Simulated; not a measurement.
# Ir(110) / 2 × (2 Au(110), 2 Ir(110)) / Ir(110): do interface resistances add?, part 2 of 3

Wanted: transmission through repeats of Ir(110) / 2 × (2 Au(110), 2 Ir(110)) / Ir(110).

unnamed code; plane-wave DFT, PBE, PAW files; ballistic transport by layer matching (Landauer), zero bias; PAW set soft_1.

So far, transmission per spin nearest the Fermi level: step 2 (with 2 films) 0.845.

## Step 3: With 3 films, bilayers 3

The stack now holds 3 films; the k-mesh follows the cell, and the energies span -0.27 to 0.27 eV.

System of this step: Ir(110) / 3 × (2 Au(110), 2 Ir(110)) / Ir(110). The cell holds 22 atoms: 16 Ir and 6 Au. Its edges and angles: a = 2.715 Å, b = 3.839 Å, c = 31.480 Å, α = 90.0°, β = 90.0°, γ = 90.0°. It derives from Ir and Au. Regions: lead, 12 atoms (12 Ir); films, 10 atoms (6 Au and 4 Ir). The structure is stacked along c, and the current runs across the ab planes.

Input file input.yaml:

```yaml
crystal:
  lattice:
    - [2.7148657757, 0.0, 0.0]
    - [0.0, 3.8394, 0.0]
    - [0.0, 0.0, 31.480078087]
  atoms:
    - { symbol: Ir, position: [0.0, 0.0, 0.0215601893] }
    - { symbol: Ir, position: [0.5, 0.5, 0.064680568] }
    - { symbol: Ir, position: [0.0, 0.0, 0.1078009467] }
    - { symbol: Ir, position: [0.5, 0.5, 0.1509213254] }
    - { symbol: Ir, position: [0.0, 0.0, 0.194041704] }
    - { symbol: Ir, position: [0.5, 0.5, 0.2371620827] }
    - { symbol: Au, position: [0.0, 0.0, 0.2845617672] }
    - { symbol: Au, position: [0.5, 0.5, 0.3362407574] }
    - { symbol: Ir, position: [0.0, 0.0, 0.3836404418] }
    - { symbol: Ir, position: [0.5, 0.5, 0.4267608205] }
    - { symbol: Au, position: [0.0, 0.0, 0.4741605049] }
    - { symbol: Au, position: [0.5, 0.5, 0.5258394951] }
    - { symbol: Ir, position: [0.0, 0.0, 0.5732391795] }
    - { symbol: Ir, position: [0.5, 0.5, 0.6163595582] }
    - { symbol: Au, position: [0.0, 0.0, 0.6637592426] }
    - { symbol: Au, position: [0.5, 0.5, 0.7154382328] }
    - { symbol: Ir, position: [0.0, 0.0, 0.7628379173] }
    - { symbol: Ir, position: [0.5, 0.5, 0.805958296] }
    - { symbol: Ir, position: [0.0, 0.0, 0.8490786746] }
    - { symbol: Ir, position: [0.5, 0.5, 0.8921990533] }
    - { symbol: Ir, position: [0.0, 0.0, 0.935319432] }
    - { symbol: Ir, position: [0.5, 0.5, 0.9784398107] }
kpoints:
  mp_grid: { grid: [14, 10, 1] }
hamiltonian:
  xc: pbe
  pseudopotentials: { kind: paw, paw: { folder: soft_1 } }
scf:
  occupations: { method: fermi_dirac, width: 0.1 }
output:
  transmission:
    leads: [[0, 1]]
    kmesh: [26, 20]
    e_range: [-0.27, 0.27]
    de: 0.036
  write_potential: true
  write_density: true
  volumetric_format: npy
```

The run is started by

```
dft run input.yaml --threads 4 --pin off --max-ram 8192MiB --backend cpu --events-out ev --progress --plain --runs-dir out
```

Numbers of over 12 decimals in the logs are rounded to 6 here.

The log of the run:

```text
[...]
Crystal: 22 atoms, lattice volume = 328.131 Å³
Basis set: ecut = 420 eV, 6429 PW (Γ)
Bands: 232, of which v1, the nominal top of the filled ones, is band 193 counted from 1 (192 counted from 0)
Symmetry: 8 space group operations
[...]
k-points: 48 of 140
[...]
--- Transmission ---
  basis      : 93 plane waves across, 56 finite elements along
  points     : 154, standing for a mesh of 26 x 20
[...]
filled         : 2.2 meV under the level at which it is neutral
    channels       : 2.757692e0 a spin
[...]
slowest decay  : 0.0132 /Å at (0.5000, 0.2500)
  junction   : crystal 0 to crystal 0, 0.00 to 28.77 Å
    transmission   : 7.257181e-1 a spin
[...]
resistance     : 1.3621e-3 Ω µm² beyond half of each lead's own
[key lines of the parts left out:]
SCF converged after 14 iterations
Free energy (F): -269892.500646 eV
Fermi energy:    24.147154 eV
```

Run time: 7.4 min. Hardware: 4 threads of Arm Neoverse V1, shared host; peak memory 3.2 GiB.

This step gave:

* free energy: -269892.5006 eV
* energy at zero smearing: -269892.1462 eV
* Fermi energy: 24.15 eV
* step of the lead's potential: 39.6 meV
* ballistic conductance of the lead: 2.04e15 S/m²
* estimated errors of the lead's conductance: 0, 4.4, 0 % (band edges, k-mesh, distance from neutral)
* lead conductance per cell: 2.750 G₀
* conductance of the junction: 5.40e14 S/m²
* junction conductance per cell: 0.7266 G₀
* estimated errors of the junction's conductance: 0.6, 0.1, 7.2, 108.4, 0.1 % (energy step, band edges, k-mesh, leads' steps, distance from neutral)
* area resistance that the stack adds (contact term taken off, spin by spin): 1.362 fΩ m²

Per spin. The transmission, zone mean by energy, zero at the Fermi level:

```
energy (eV)  transmission, zone mean
     -0.270                    0.714
     -0.234                    0.712
     -0.198                    0.723
     -0.162                    0.713
     -0.126                    0.706
     -0.090                    0.715
     -0.054                    0.741
     -0.018                    0.744
      0.018                    0.726
      0.054                    0.680
      0.090                    0.670
      0.126                    0.669
      0.162                    0.671
      0.198                    0.682
      0.234                    0.689
      0.270                    0.664
```

The conductance of the junction is 5.4e14 S/m², 13 % under the 6.2e14 S/m² of the last finished run, no more than the error estimates, leads' steps apart, of 6.2 and 7.2 % together. The estimate from the leads' steps, 108 %, is larger still.

## Step 4: With 4 films, bilayers 4

The stack now holds 4 films; the k-mesh follows the cell, and the energies span -0.27 to 0.27 eV.

System of this step: Ir(110) / 4 × (2 Au(110), 2 Ir(110)) / Ir(110). The cell holds 26 atoms: 18 Ir and 8 Au. Cell: a = 2.715 Å, b = 3.839 Å, c = 37.449 Å, α = 90.0°, β = 90.0°, γ = 90.0°. It derives from Ir and Au. Regions: lead, 12 atoms (12 Ir); films, 14 atoms (8 Au and 6 Ir). The structure is stacked along c, and the current runs across the ab planes.

Input file input.yaml:

```yaml
crystal:
  lattice:
    - [2.7148657757, 0.0, 0.0]
    - [0.0, 3.8394, 0.0]
    - [0.0, 0.0, 37.4486611565]
  atoms:
    - { symbol: Ir, position: [0.0, 0.0, 0.0181239175] }
    - { symbol: Ir, position: [0.5, 0.5, 0.0543717524] }
    - { symbol: Ir, position: [0.0, 0.0, 0.0906195873] }
    - { symbol: Ir, position: [0.5, 0.5, 0.1268674222] }
    - { symbol: Ir, position: [0.0, 0.0, 0.1631152572] }
    - { symbol: Ir, position: [0.5, 0.5, 0.1993630921] }
    - { symbol: Au, position: [0.0, 0.0, 0.2392081953] }
    - { symbol: Au, position: [0.5, 0.5, 0.2826505667] }
    - { symbol: Ir, position: [0.0, 0.0, 0.3224956699] }
    - { symbol: Ir, position: [0.5, 0.5, 0.3587435048] }
    - { symbol: Au, position: [0.0, 0.0, 0.398588608] }
    - { symbol: Au, position: [0.5, 0.5, 0.4420309794] }
    - { symbol: Ir, position: [0.0, 0.0, 0.4818760825] }
    - { symbol: Ir, position: [0.5, 0.5, 0.5181239175] }
    - { symbol: Au, position: [0.0, 0.0, 0.5579690206] }
    - { symbol: Au, position: [0.5, 0.5, 0.601411392] }
    - { symbol: Ir, position: [0.0, 0.0, 0.6412564952] }
    - { symbol: Ir, position: [0.5, 0.5, 0.6775043301] }
    - { symbol: Au, position: [0.0, 0.0, 0.7173494333] }
    - { symbol: Au, position: [0.5, 0.5, 0.7607918047] }
    - { symbol: Ir, position: [0.0, 0.0, 0.8006369079] }
    - { symbol: Ir, position: [0.5, 0.5, 0.8368847428] }
    - { symbol: Ir, position: [0.0, 0.0, 0.8731325778] }
    - { symbol: Ir, position: [0.5, 0.5, 0.9093804127] }
    - { symbol: Ir, position: [0.0, 0.0, 0.9456282476] }
    - { symbol: Ir, position: [0.5, 0.5, 0.9818760825] }
kpoints:
  mp_grid: { grid: [14, 10, 1] }
hamiltonian:
  xc: pbe
  pseudopotentials: { kind: paw, paw: { folder: soft_1 } }
scf:
  occupations: { method: fermi_dirac, width: 0.1 }
output:
  transmission:
    leads: [[0, 1]]
    kmesh: [26, 20]
    e_range: [-0.27, 0.27]
    de: 0.036
  write_potential: true
  write_density: true
  volumetric_format: npy
```

The log of the run:

```text
[...]
Crystal: 26 atoms, lattice volume = 390.344 Å³
Basis set: ecut = 420 eV, 7649 PW (Γ)
Bands: 275, of which v1, the nominal top of the filled ones, is band 229 counted from 1 (228 counted from 0)
Symmetry: 8 space group operations
[...]
k-points: 48 of 140
[...]
--- Transmission ---
  basis      : 93 plane waves across, 70 finite elements along
  points     : 154, standing for a mesh of 26 x 20
[...]
filled         : 2.9 meV under the level at which it is neutral
    channels       : 2.757692e0 a spin
[...]
slowest decay  : 0.0158 /Å at (0.5000, 0.2500)
  junction   : crystal 0 to crystal 0, -0.00 to 34.73 Å
    transmission   : 7.019327e-1 a spin
[...]
resistance     : 1.4508e-3 Ω µm² beyond half of each lead's own
[key lines of the parts left out:]
SCF converged after 13 iterations
Free energy (F): -320067.175229 eV
Fermi energy:    23.949116 eV
```

The job ended after 9.5 min (4 threads; peak memory 4.3 GiB).

Numbers from this step:

```yaml
free_energy: -320067.1752 eV
energy_at_zero_smearing: -320066.7493 eV
fermi_energy: 23.95 eV
step_of_the_lead_s_potential: 38.9 meV
estimated_errors_of_the_lead_s_conductance: 0, 4.4, 0.1 % (band edges, k-mesh, distance from neutral)
lead_conductance_per_cell: 2.749 G₀
conductance_of_the_junction: 5.15e14 S/m²
junction_conductance_per_cell: 0.6934 G₀
estimated_errors_of_the_junction_s_conductance: 0.2, 0.7, 7.3, 1080, 0.1 % (energy step, band edges, k-mesh, leads' steps, distance from neutral)
area_resistance_that_the_stack_adds_contact_term_taken_off_spin_by_spin: 1.451 fΩ m²
```

Per spin. Transmission, zone mean against energy, zero at the Fermi level:

```
energy (eV)  transmission, zone mean
     -0.270                    0.657
     -0.234                    0.648
     -0.198                    0.673
     -0.162                    0.671
     -0.126                    0.650
     -0.090                    0.661
     -0.054                    0.692
     -0.018                    0.701
      0.018                    0.702
      0.054                    0.669
      0.090                    0.652
      0.126                    0.644
      0.162                    0.631
      0.198                    0.636
      0.234                    0.612
      0.270                    0.605
```

The conductance of the junction is 5.2e14 S/m², 4.6 % under the 5.4e14 S/m² of the last finished run, within the error estimates, leads' steps apart, of 7.2 and 7.3 %. The estimate from the leads' steps, 1080 %, is larger still.

## Step 5: With 5 films, bilayers 5

The stack now holds 5 films; the k-mesh follows the cell, and the energies span -0.27 to 0.27 eV.

System of this step: Ir(110) / 5 × (2 Au(110), 2 Ir(110)) / Ir(110). The cell holds 30 atoms: 20 Ir and 10 Au. Cell: a = 2.715 Å, b = 3.839 Å, c = 43.417 Å, α = 90.0°, β = 90.0°, γ = 90.0°. It derives from Ir and Au. Regions: lead, 12 atoms (12 Ir); films, 18 atoms (10 Au and 8 Ir). The structure is stacked along c, and the current runs across the ab planes.

Input file input.yaml:

```yaml
crystal:
  lattice:
    - [2.7148657757, 0.0, 0.0]
    - [0.0, 3.8394, 0.0]
    - [0.0, 0.0, 43.4172442261]
  atoms:
    - { symbol: Ir, position: [0.0, 0.0, 0.0156324165] }
    - { symbol: Ir, position: [0.5, 0.5, 0.0468972494] }
    - { symbol: Ir, position: [0.0, 0.0, 0.0781620824] }
    - { symbol: Ir, position: [0.5, 0.5, 0.1094269153] }
    - { symbol: Ir, position: [0.0, 0.0, 0.1406917483] }
    - { symbol: Ir, position: [0.5, 0.5, 0.1719565812] }
    - { symbol: Au, position: [0.0, 0.0, 0.2063241647] }
    - { symbol: Au, position: [0.5, 0.5, 0.2437944988] }
    - { symbol: Ir, position: [0.0, 0.0, 0.2781620824] }
    - { symbol: Ir, position: [0.5, 0.5, 0.3094269153] }
    - { symbol: Au, position: [0.0, 0.0, 0.3437944988] }
    - { symbol: Au, position: [0.5, 0.5, 0.3812648329] }
    - { symbol: Ir, position: [0.0, 0.0, 0.4156324165] }
    - { symbol: Ir, position: [0.5, 0.5, 0.4468972494] }
    - { symbol: Au, position: [0.0, 0.0, 0.4812648329] }
    - { symbol: Au, position: [0.5, 0.5, 0.5187351671] }
    - { symbol: Ir, position: [0.0, 0.0, 0.5531027506] }
    - { symbol: Ir, position: [0.5, 0.5, 0.5843675835] }
    - { symbol: Au, position: [0.0, 0.0, 0.6187351671] }
    - { symbol: Au, position: [0.5, 0.5, 0.6562055012] }
    - { symbol: Ir, position: [0.0, 0.0, 0.6905730847] }
    - { symbol: Ir, position: [0.5, 0.5, 0.7218379176] }
    - { symbol: Au, position: [0.0, 0.0, 0.7562055012] }
    - { symbol: Au, position: [0.5, 0.5, 0.7936758353] }
    - { symbol: Ir, position: [0.0, 0.0, 0.8280434188] }
    - { symbol: Ir, position: [0.5, 0.5, 0.8593082517] }
    - { symbol: Ir, position: [0.0, 0.0, 0.8905730847] }
    - { symbol: Ir, position: [0.5, 0.5, 0.9218379176] }
    - { symbol: Ir, position: [0.0, 0.0, 0.9531027506] }
    - { symbol: Ir, position: [0.5, 0.5, 0.9843675835] }
kpoints:
  mp_grid: { grid: [14, 10, 1] }
hamiltonian:
  xc: pbe
  pseudopotentials: { kind: paw, paw: { folder: soft_1 } }
scf:
  occupations: { method: fermi_dirac, width: 0.1 }
output:
  transmission:
    leads: [[0, 1]]
    kmesh: [26, 20]
    e_range: [-0.27, 0.27]
    de: 0.036
  write_potential: true
  write_density: true
  volumetric_format: npy
```

The log of the run:

```text
[...]
Crystal: 30 atoms, lattice volume = 452.558 Å³
Basis set: ecut = 420 eV, 8901 PW (Γ)
Bands: 318, of which v1, the nominal top of the filled ones, is band 265 counted from 1 (264 counted from 0)
Symmetry: 8 space group operations
[...]
k-points: 48 of 140
[...]
--- Transmission ---
  basis      : 93 plane waves across, 76 finite elements along
  points     : 154, standing for a mesh of 26 x 20
[...]
filled         : 1.8 meV under the level at which it is neutral
    channels       : 2.757692e0 a spin
[...]
slowest decay  : 0.0124 /Å at (0.5000, 0.2500)
  junction   : crystal 0 to crystal 0, -0.00 to 40.70 Å
    transmission   : 6.720909e-1 a spin
[...]
resistance     : 1.5308e-3 Ω µm² beyond half of each lead's own
[key lines of the parts left out:]
SCF converged after 15 iterations
Free energy (F): -370241.854839 eV
Fermi energy:    23.807109 eV
```

The job ended after 13 min (4 threads; peak memory 5.7 GiB; 46 min of CPU time).

This step gave:

```yaml
free_energy: -370241.8548 eV
energy_at_zero_smearing: -370241.3563 eV
fermi_energy: 23.81 eV
step_of_the_lead_s_potential: 38.8 meV
estimated_errors_of_the_lead_s_conductance: 0, 4.4, 0 % (band edges, k-mesh, distance from neutral)
lead_conductance_per_cell: 2.750 G₀
conductance_of_the_junction: 4.95e14 S/m²
junction_conductance_per_cell: 0.6660 G₀
estimated_errors_of_the_junction_s_conductance: 0.4, 0.7, 7.7, 17019, 0 % (energy step, band edges, k-mesh, leads' steps, distance from neutral)
area_resistance_that_the_stack_adds_contact_term_taken_off_spin_by_spin: 1.531 fΩ m²
```

Per spin. The transmission, zone mean by energy, zero at the Fermi level:

```
energy (eV)  transmission, zone mean
     -0.270                    0.635
     -0.234                    0.620
     -0.198                    0.608
     -0.162                    0.631
     -0.126                    0.580
     -0.090                    0.627
     -0.054                    0.649
     -0.018                    0.675
      0.018                    0.672
      0.054                    0.685
      0.090                    0.618
      0.126                    0.606
      0.162                    0.616
      0.198                    0.627
      0.234                    0.606
      0.270                    0.554
```

The conductance of the junction is 5.0e14 S/m², 4.0 % under the 5.2e14 S/m² of the last finished run, within the error estimates, leads' steps apart, of 7.3 and 7.7 %. The estimate from the leads' steps, 17019 %, is larger still.

## Step 6: All levels side by side

Times are for 4 threads of Arm Neoverse V1, shared host. Results by setting:

```
no.  bilayers  area resistance that the stack adds (contact term taken off, spin by spin) (fΩ m²)  conductance of the junction (S/m²)     time  memory (GiB)
  1         2                                                                               1.126                             6.19e14   11 min           2.2
  2         3                                                                               1.362                             5.40e14  7.4 min           3.2
  3         4                                                                               1.451                             5.15e14  9.5 min           4.3
  4         5                                                                               1.531                             4.95e14   13 min           5.7
```

[end of part 2 of 3]

[Logs are printed without paths, hosts, clocks, repeated set-up lines and the standing remarks that a program may print on its own settings, such as how far it seeks lower states.]

[Hosts, paths, dates, database ids (printed as entryN), source tags and the programs' standing remarks are cut or masked in the printed files.]
